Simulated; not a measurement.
Rows from a G0W0 calculation on GeS (puckered monolayer (GeS type)) (G0W0 on LDA, plane waves, PAW; 2×2×1 mesh, 501 empty bands, screening to 66 eV), in eV. Spin-orbit coupling is left out.

| row | Σx | Σc | Vxc | Z |
| --- | --- | --- | --- | --- |
| A | -17.20 | 1.76 | -15.51 | 0.71 |
| B | -17.99 | 2.63 | -15.24 | 0.70 |
| C | -15.66 | 1.13 | -14.68 | 0.72 |
| D | -6.45 | -4.45 | -11.35 | 0.72 |
| E | -9.88 | -3.69 | -14.05 | 0.72 |
| F | -6.46 | -3.25 | -9.93 | 0.75 |

Question: Which rows are filled states and which are empty ones, and how can one tell?

Filled: A, B and C. Empty: D, E and F. The sign of Σc tells: for a filled state bare exchange, which holds its interaction with itself, lies below Vxc (Σx − Vxc is -1.0 eV or lower here) and screening gives part back as a positive Σc. For an empty state Σx lies above Vxc (+3.5 eV or more) and the Coulomb hole leaves Σc negative.

The run (G0W0, LDA, GeS, 4 atoms, k-mesh 2×2×1, cutoff 420 eV, 501 empty bands, screening cutoff 66 eV, contour deformation) took 13 s on 1 × NVIDIA H100 80GB HBM3 (shared by up to 6 runs) with 3 threads of AMD EPYC 7R13 (Zen 3), shared host.

[Runs of the session that timed out or met a known fault of the program may be left out.]

[Cells called generated may have been cut or substituted from an entry of the Crystallography Open Database or the Materials Project.]

[Hosts, paths, dates, database ids (printed as entryN), source tags and the programs' standing remarks are cut or masked in the printed files.]
